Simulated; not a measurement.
# Dielectric function and optical constants of TiO2 (Anatase)

Aim: the dielectric function of TiO2 (Anatase), and the optical constants that follow from it.

Calculated with an electronic-structure code; DFT, PBE, plane-wave PAW, default files, scalar-relativistic, independent-particle optical response without local fields.

## Step 1: Set-up

The structure is tetragonal, space group I4_1/amd (No. 141). Conventional cell: a = 3.784 Å, b = 3.784 Å, c = 9.515 Å, α = 90.00°, β = 90.00°, γ = 90.00°. Nearest to Ti lie 6 O at 1.93 to 1.98 Å. O has 3 Ti at 1.93 to 1.98 Å nearest. Farther neighbours, and contacts between anions beyond the nearest, are not listed.

## Step 2: Ground state and bands

The self-consistent density comes first; it also tells whether there is a gap, which decides the occupations and the need for a Drude term.

This step: DFT, PBE, plane-wave PAW, default files, scalar-relativistic, ground state.

The input, input.yaml:

```yaml
crystal:
  lattice:
    - [-1.8921, 1.8921, 4.7573]
    - [1.8921, -1.8921, 4.7573]
    - [1.8921, 1.8921, -4.7573]
  atoms:
    - { symbol: Ti, position: [0.75, 0.25, 0.5] }
    - { symbol: Ti, position: [0.0, 0.0, 0.0] }
    - { symbol: O, position: [0.7919, 0.7919, 0.0] }
    - { symbol: O, position: [0.5419, 0.0419, 0.5] }
    - { symbol: O, position: [0.9581, 0.4581, 0.5] }
    - { symbol: O, position: [0.2081, 0.2081, 0.0] }
kpoints:
  mp_grid: { grid: [9, 9, 9] }
  band_path:
    path:
      - [[0.0, 0.0, 0.0], [0.0, 0.0, 0.5], [-0.07909283, 0.07909283, 0.5], [-0.28954641, 0.28954641, 0.28954641], [0.0, 0.0, 0.0], [0.5, 0.5, -0.5], [0.28954641, 0.71045359, -0.28954641], [0.0, 0.5, 0.0], [0.25, 0.25, 0.25], [0.5, 0.5, -0.07909283], [0.5, 0.5, -0.5]]
      - [[0.0, 0.0, 0.5], [0.25, 0.25, 0.25]]
    npoints: 4
scf:
  occupations: { method: fermi_dirac, width: 0.05 }
  n_extra_bands: 10
hamiltonian:
  xc: pbe
  pseudopotentials: { kind: paw }
output:
  forces: true
  stress: true
  populations: true
  write_bands: true
```

Launch:

```
dft run input.yaml --threads 4 --pin off --max-ram 8192MiB --backend cpu --events-out ev --progress --plain --runs-dir out
```

What it wrote:

```text
basis.fft_grid_basis auto: the FFT boxes are laid along the combinations [[1, 0, 1], [0, 1, 1], [0, 0, 1]] of the cell's own vectors, 3.784, 3.784 and 5.458 Å long. The dense box has 27×27×40 points. Along the cell's own vectors, as sized, it would have 40×40×40, 2.19 times as many. Of the 16 symmetry operations that the crystal satisfies within crystal.symmetry.tolerance (time reversal apart; of a slab, those that k [...]
scf.n_extra_bands = 10 over 24 filled bands (N_el = 48.0): the run solves 34 bands
Engine: dft, aarch64-unknown-linux-gnu
Pseudopotentials: kind: paw
Pseudopotential: Ti, paw, valence charge 12, recommended cutoff 420 eV (normal), Ti.paw
Pseudopotential: O, paw, valence charge 6, recommended cutoff 420 eV (normal), O.paw
Functional definition: PBE
  parameter kappa = 0.804
  parameter beta = 0.066725
  exchange = pbe_x(kappa = kappa, mu = beta*pi^2/3)
  correlation = pbe_c(beta = beta)
Crystal: 6 atoms, lattice volume = 68.125 Å³
Basis set: ecut = 420 eV, 1315 PW (Γ), FFT grids on a1+a3, a2+a3, a3, exchange–correlation on 54×54×80 points (8 copies of the dense FFT grid, shifted against one another)
Bands: 34, of which v1, the nominal top of the filled ones, is band 24 counted from 1 (23 counted from 0)
Symmetry: 16 space group operations
Space group: I41/amd (ITA 141), of the structure as read, at distance tolerance 4.1e-5 Å
k-points: 75 of 729
Non-local potential: Ti, projectors of the file, l = 0: 3, l = 1: 2, l = 2: 3, l = 3: 1
Non-local potential: O, projectors of the file, l = 0: 2, l = 1: 2, l = 2: 1
PAW form: soft (Blöchl's): semilocal exchange-correlation on the pseudo side does not see the compensation charge
PAW one-centre angular grid: Ti, 590 points (default); XC on 64 Gauss nodes
PAW one-centre angular grid: O, 110 points (default); XC on 64 Gauss nodes
Initial density: superposition of atomic densities (neutral atoms: chi_scale 0, normalization atom), corrected by the library's trained network
Initial wavefunctions: pseudopotential atomic-orbital guess
Functional: x = pbe(κ = 0.804, μ = 0.219515), c = pbe(β = 0.066725)
SCF iter   1: F=—  HF=-7277.469248 eV  |F-HF|=—  |Δ(HF+E_count)|=         —  Δρ=3.44e-3  dr2=3.11e-3  ethr=1.77e-3  ⟨swp⟩=6.1  Hψ=10845  notcnv=0  defer=5
preconditioner: auto → none  [insulator: Δε(μ)=2.135 eV  Ē_g=10.768 eV  σ=0.050 eV  W_gap=1.00  n_scr=14 (ndim 8)  ℏωp=25.4 eV  f_vac=0.102  D(μ)=0.00/eV (n_scr^D=0)  ε∞_Penn≈6.6]
SCF iter   2: F=—  HF=-7277.470821 eV  |F-HF|=—  |Δ(HF+E_count)|=   1.57e-3  Δρ=2.58e-3  dr2=3.30e-3  ethr=6.47e-6  ⟨swp⟩=2.2  Hψ=4704  notcnv=0  defer=274
SCF iter   3: F=—  HF=-7277.470578 eV  |F-HF|=—  |Δ(HF+E_count)|=   2.43e-4  Δρ=1.40e-3  dr2=7.16e-4  ethr=6.47e-6  ⟨swp⟩=2.0  Hψ=3210  notcnv=0  defer=274
SCF iter   4: F=—  HF=-7277.470809 eV  |F-HF|=—  |Δ(HF+E_count)|=   2.31e-4  Δρ=5.42e-4  dr2=9.36e-5  ethr=1.49e-6  ⟨swp⟩=2.0  Hψ=2708  notcnv=0  defer=274
SCF iter   5: F=—  HF=-7277.470726 eV  |F-HF|=—  |Δ(HF+E_count)|=   8.30e-5  Δρ=1.01e-4  dr2=2.80e-6  ethr=1.95e-7  ⟨swp⟩=2.1  Hψ=3082  notcnv=0  defer=274
SCF iter   6: F=-7277.470730 eV  HF=-7277.470730 eV  |F-HF|=4.24e-8  |Δ(HF+E_count)|=   3.36e-6  Δρ=1.07e-5  dr2=2.28e-8  ethr=2.08e-10  ⟨swp⟩=6.4  Hψ=11814  notcnv=0
SCF 1 converged in 6 iterations: F = -7277.470730 eV  dr2 = 2.28e-8
  greatest PAW one-centre occupation: 0.999 electrons in one spin orbital (limit 2), on the Ti atom at site 1 (counted from 0), in its partial waves of l = 0
NSCF: frozen V_eff on 46 k-points
SCF converged after 6 iterations
Free energy (F): -7277.470730 eV
Harris-Foulkes:  -7277.470730 eV  (|F-HF|=4.24e-8)
Internal energy: -7277.470730 eV  (E = F + TS)
E sigma→0 (E₀):  -7277.470730 eV
Fermi energy:    8.441332 eV
--- Per-component energies (eV) ---
  E_band       = -455.208842
  E_kinetic    = 1248.481554
  E_local      = -3570.337085  (includes V_loc(G=0)·N_el)
  E_nonlocal   = 196.559095
  E_hartree    = 1385.286384
  E_xc         = -492.965609
  E_vxc        = -624.309985  (∫ρ·V_xc dr)
  E_paw        = -2722.309575  (= ΣΔE_a)
  E_vpaw       = -476.185665  (= ΣTr[D̂ρ^β])
  E_aug_tail   = 0.010058  (compensation charges beyond the density's cutoff)
  E_ewald      = -3322.195552
  E_smearing   = -0.000000  (= −TS)
  E_closure    = -0.000000  (closes the sum)
  Σ components = -7277.470730   (vs F -7277.470730, Δ=0.00e0)
--- Forces (eV/Å), atoms counted from 1 ---
  atom   1  Ti     0.00000000     0.00000000     0.00000000
  atom   2  Ti    -0.00000000     0.00000000    -0.00000000
  atom   3  O      0.00000000    -0.00000000    -0.10204318
  atom   4  O     -0.00000000    -0.00000000    -0.10204318
  atom   5  O     -0.00000000     0.00000000     0.10204318
  atom   6  O     -0.00000000    -0.00000000     0.10204318
  max |Σ_I F_I| component: 2.78e-17 eV/Å
--- Stress (GPa, compression-positive) ---
        4.738413      -0.000000       0.000000
       -0.000000       4.738413      -0.000000
        0.000000      -0.000000       6.028525
  P = ⅓ Tr σ = 5.1685 GPa (51.685 kbar)
--- Band table (eV; the first three rows and the last of 75) ---
  k-point 0: bands = [... 20 lower, 6.5768, 6.5768, 6.8602, 6.8602, 9.4571, 10.1978, 11.3380, 11.3380, ... 6 higher]
  k-point 1: bands = [... 20 lower, 6.3010, 6.3145, 6.6048, 7.0048, 9.9642, 10.2692, 10.8579, 11.1386, ... 6 higher]
  k-point 2: bands = [... 20 lower, 5.5815, 6.2664, 6.7504, 7.0743, 10.3127, 10.4739, 10.7985, 10.9870, ... 6 higher]
  k-point 74: bands = [... 20 lower, 6.0364, 6.2891, 7.0118, 7.0417, 9.8954, 10.0693, 10.9785, 11.1056, ... 6 higher]
--- Löwdin populations: 6 sites ---
  site symbol       q [e]
     0     Ti     10.6433
     1     Ti     10.6433
     2      O      6.6388
     3      O      6.6388
     4      O      6.6388
     5      O      6.6388
  spilling = 0.003300 (of n_electrons = 48.000000)
```

Elapsed: 3.6 s, on 4 threads of Arm Neoverse V1, shared host; peak memory 0.45 GiB.

Read from the output:

| Property | Result |
| --- | --- |
| free energy | -7277.4707 eV |
| Fermi energy | 8.441 eV |
| gap by band count | 2.120 eV |
| electrons | 48 |
| symmetry operations | 16 |
| pressure | 5.168 GPa |
| gap on the k-mesh | 2.120 eV |
| volume | 68.13 Å³ |
| gap on the path | 2.165 eV |
| least direct gap on the path | 2.463 eV |

There is a gap, 2.16 eV on the path, so no carriers' term is needed. The cell is left with a pressure of 5.2 GPa and forces up to 0.10 eV/Å, as it stands unrelaxed at this level.

The electronic bands at the labelled points (eV, zero at the Fermi level; v1 is the highest filled band, c1 the lowest empty one):

```
    point     v4     v3     v2     v1    c1    c2    c3    c4
        Γ  -1.86  -1.86  -1.58  -1.58  1.02  1.76  2.90  2.90
  halfway  -2.95  -2.07  -1.71  -1.36  1.88  2.03  2.41  2.64
        X  -3.17  -3.17  -1.15  -1.15  2.25  2.25  2.73  2.73
  halfway  -3.12  -3.12  -1.16  -1.16  2.24  2.24  2.71  2.71
        Y  -3.01  -3.01  -1.19  -1.19  2.22  2.22  2.67  2.67
  halfway  -2.96  -2.17  -1.61  -1.51  2.06  2.09  2.52  2.64
        S  -2.29  -2.04  -2.02  -1.92  2.12  2.38  2.48  2.53
  halfway  -2.60  -2.03  -1.93  -1.67  2.02  2.21  2.24  2.53
        Γ  -1.86  -1.86  -1.58  -1.58  1.02  1.76  2.90  2.90
  halfway  -2.17  -2.17  -1.34  -1.34  1.12  1.64  2.73  2.73
        Z  -2.37  -2.37  -1.23  -1.23  1.37  1.37  2.68  2.68
  halfway  -2.41  -1.82  -1.72  -1.66  1.64  2.10  2.31  2.44
       S1  -2.29  -2.04  -2.02  -1.92  2.12  2.38  2.48  2.53
  halfway  -2.61  -2.08  -1.94  -1.85  2.15  2.41  2.48  2.56
        N  -3.07  -2.06  -1.94  -1.75  2.14  2.46  2.47  2.57
  halfway  -3.00  -2.07  -1.70  -1.46  2.05  2.19  2.58  2.61
        P  -2.70  -2.70  -1.35  -1.35  2.48  2.48  2.52  2.52
  halfway  -2.99  -2.79  -1.28  -1.23  2.30  2.33  2.62  2.67
       Y1  -3.01  -3.01  -1.19  -1.19  2.22  2.22  2.67  2.67
  halfway  -2.19  -2.19  -1.64  -1.64  1.95  1.95  2.45  2.45
        Z  -2.37  -2.37  -1.23  -1.23  1.37  1.37  2.68  2.68
jump to X  -3.17  -3.17  -1.15  -1.15  2.25  2.25  2.73  2.73
  halfway  -2.91  -2.91  -1.24  -1.24  2.33  2.33  2.66  2.66
        P  -2.70  -2.70  -1.35  -1.35  2.48  2.48  2.52  2.52
```

(Continued in part 2 of 2.)

[Long decimals in the printed logs are rounded to 6 places.]

[Logs are printed without paths, hosts, clocks, repeated set-up lines and the standing remarks that a program may print on its own settings, such as how far it seeks lower states.]

[Hosts, paths, dates, database ids (printed as entryN), source tags and the programs' standing remarks are cut or masked in the printed files.]

[Where the starting crystal was built by hand or by swapping elements, it need not be the compound's stable phase.]

[The count of steps not shown may lack steps that the program refused or didn't finish.]
